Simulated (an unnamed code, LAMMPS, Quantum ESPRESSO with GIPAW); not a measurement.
# What 27Al, 29Si and 17O NMR sees in a model aluminosilicate glass

The model is an aluminosilicate glass of 27 atoms, Si4Al6O17, relaxed by DFT.

```xyz
27
Lattice="7.1544 -0.0290 -0.0876 -0.0290 7.1536 -0.1831 -0.0876 -0.1831 6.9060" Properties=species:S:1:pos:R:3 pbc="T T T"
Si    6.7166    4.3117    3.5838
Si    6.4644    1.2208    4.3685
Si    1.8918    3.3950    1.6859
Si    6.6329    2.1132    0.4025
Al    4.1678    1.4356    2.4332
Al    1.3489    6.4963    4.8131
Al    4.1130    6.1079    3.3669
Al    1.5813    0.1155    1.3365
Al    6.4887    5.3487   -0.2030
Al    3.1454    5.2910    6.2888
O     2.4411    4.2754    0.4382
O     6.5687    0.9814    5.9729
O     3.1152    7.0759    2.1035
O     1.0497    1.9340    1.2041
O     3.0887    2.7672    2.5672
O     2.1158    6.8011    6.4061
O     4.7977    5.5324    6.2831
O     5.3974    5.0149    2.9897
O     2.8203    5.5387    4.4231
O     0.8542    4.1995    2.6753
O     0.6604    0.5179    3.8942
O     5.4602    1.6427    1.3537
O     4.9944    0.5926    3.8554
O     6.3145    2.7897    4.0232
O     0.1057    6.3909    1.0425
O     0.0884    5.2150    5.0199
O     6.6661    3.6506    0.0719
```

Atoms are numbered through the whole cell, in this order.

```tsv
atom	surroundings	further	mean bond (Å)	bridge angle (°)
Si1	Q4	next 3 Al, 2 Si (an anion bridges three)	1.643	153
Si2	Q4	next 3 Al, 2 Si (an anion bridges three)	1.638	137
Si3	Q4	next 3 Al, 2 Si (an anion bridges three)	1.659	152
Si4	Q4	next 3 Al, 2 Si (an anion bridges three)	1.633	159
Al5	Al[4]	next 2 Al, 3 Si (an anion bridges three) (a shared edge)	1.774	153
Al6	Al[4]	next 4 Al, 2 Si (an anion bridges three) (a shared edge)	1.791	115
Al7	Al[4]	next 4 Al, 2 Si (an anion bridges three) (a shared edge)	1.811	144
Al8	Al[4]	next 5 Al, 2 Si (an anion bridges three)	1.808	137
Al9	Al[4]	next 3 Al, 2 Si (an anion bridges three)	1.777	155
Al10	Al[4]	next 4 Al, 1 Si (an anion bridges three) (a shared edge)	1.798	160
O11	bridging Al-O-Si	-	1.703	166
O12	bridging Si-O-Si	-	1.632	136
O13	O on 3 (AlAlAl)	-	1.850	-
O14	O on 3 (AlSiSi)	-	1.797	-
O15	bridging Al-O-Si	-	1.666	136
O16	O on 3 (AlAlAl)	-	1.808	-
O17	bridging Al-O-Al	-	1.684	154
O18	bridging Al-O-Si	-	1.668	144
O19	O on 3 (AlAlAl)	-	1.824	-
O20	bridging Si-O-Si	-	1.641	155
O21	bridging Al-O-Si	-	1.700	115
O22	bridging Al-O-Si	-	1.639	170
O23	O on 3 (AlAlSi)	-	1.800	-
O24	bridging Si-O-Si	-	1.624	160
O25	bridging Al-O-Al	-	1.709	137
O26	O on 3 (AlAlSi)	-	1.820	-
O27	bridging Al-O-Si	-	1.651	172
```

**Question.** What NMR parameters does DFT with PBE give for these sites (GIPAW shieldings, PAW field gradients)?

Shifts follow from reference lines fitted to measured solids with this functional and these files. 27Al: δ = (560.1 − σ) / 0.902, zero at aqueous Al3+, fitted to 7 measured sites in Al2O3, Al2PO4(OH)3, Al2SiO5, AlOOH, AlPO4 and Na2Al2B2O7, with a scatter of 4.0 ppm (standard error over the points kept); 29Si: δ = (307.6 − σ) / 1.246, zero at TMS, fitted to 11 measured sites in Al2Si2O5(OH)4, Al2SiO5, BaSiO3, Li2Si2O5, LiAlSi2O6, Mg3Si4O10(OH)2, Na2Si2O5, SiO2 and SrLi2SiO4 and others, with a scatter of 1.4 ppm (standard error over the points kept); 17O: δ = (263.5 − σ) / 1.182, zero at liquid water, fitted to 7 measured sites in Al2O3, Li2SO4·H2O, MgO, Na2Si2O5 and SiO2, with a scatter of 5.0 ppm (standard error over the points kept). Those crystals were relaxed in atoms and cell by the unnamed code on the PAW set used for this model (soft_1). The σ that goes into the lines is σ_iso plus the shape term of a spherical sample, 7.6 ppm here. The silicon line rests on four-coordinate oxides alone. Of the shifts, some of 27Al (fitted from 12.6 to 70.3 ppm) lie beyond the fitted range, where the error can exceed the scatter.

σ_iso holds no macroscopic shape term. C_Q is for 27Al and 17O.

```tsv
atom	σ_iso (ppm)	span (ppm)	δ_iso (ppm)	C_Q (MHz)	η_Q
Si1	430.2	65.8	-104.5	-	-
Si2	418.6	45.3	-95.2	-	-
Si3	429.3	101.3	-103.8	-	-
Si4	427.8	102.6	-102.6	-	-
Al5	495.6	76.2	62.9	14.47	0.49
Al6	483.3	66.9	76.6	-11.90	0.31
Al7	502.4	94.7	55.5	14.90	0.75
Al8	497.2	109.6	61.2	-14.93	0.23
Al9	495.9	111.5	62.7	17.16	0.55
Al10	495.3	116.7	63.3	-15.20	1.00
O11	214.6	76.6	34.9	-5.98	0.30
O12	186.5	70.9	58.7	-5.47	0.42
O13	211.9	51.0	37.2	3.80	0.65
O14	173.3	72.3	69.8	5.59	0.46
O15	210.3	61.2	38.5	-4.77	0.49
O16	189.5	66.9	56.2	3.08	0.47
O17	235.3	70.7	17.4	-2.69	0.26
O18	216.1	56.0	33.7	-5.50	0.29
O19	198.1	53.4	48.9	3.52	0.49
O20	186.5	68.8	58.7	-7.23	0.23
O21	195.0	59.0	51.5	-4.32	0.54
O22	217.5	77.1	32.4	-5.16	0.26
O23	201.6	76.7	45.9	-4.21	0.98
O24	199.6	78.9	47.6	-6.50	0.03
O25	197.0	43.9	49.8	-3.68	0.08
O26	194.2	32.9	52.2	4.83	0.86
O27	201.3	64.4	46.1	-4.74	0.13
```

Al-O-Si bridges have a mean P_Q of 5.2 MHz and Si-O-Si bridges 6.5 MHz, the drop that parts them in ¹⁷O MQMAS. A cell this small, quenched at 50 K/ps, samples local units but gives no reliable shares of them. Strain and the lack of motion tend to raise the couplings of tetrahedral and modifier sites above measured ones. In tests on four oxide crystals this set-up gave field gradients 4 to 9 % above those of a second PAW code at oxygen, and 6 % below at Al in corundum. The k mesh (2×2×2, shifted) is coarse and was not converged for this cell.

Wall times in the study that this comes from, which may hold more runs than are used here (PBE, Al6Si4O17, 27 atoms, k-mesh 2×2×2), on shared hosts:

| program | run | cutoff | hardware | wall time |
| --- | --- | --- | --- | --- |
| unnamed code | SCF and fields at the nuclei | 420 eV | 4 threads of Arm Neoverse V1 | 7.3 s |

Each time is that of one step. Some steps read the files of earlier runs, which need not all be listed here.

[Logs are printed without paths, hosts, clocks, repeated set-up lines and the standing remarks that a program may print on its own settings, such as how far it seeks lower states.]

[Hosts, paths, dates, database ids (printed as entryN), source tags and the programs' standing remarks are cut or masked in the printed files.]

[Where a shifted k mesh is named, it is that of the shielding runs; field gradients and relaxations by the unnamed code can have run on the unshifted mesh.]

[This study's Quantum ESPRESSO runs used a patched development version (8.0dev).]
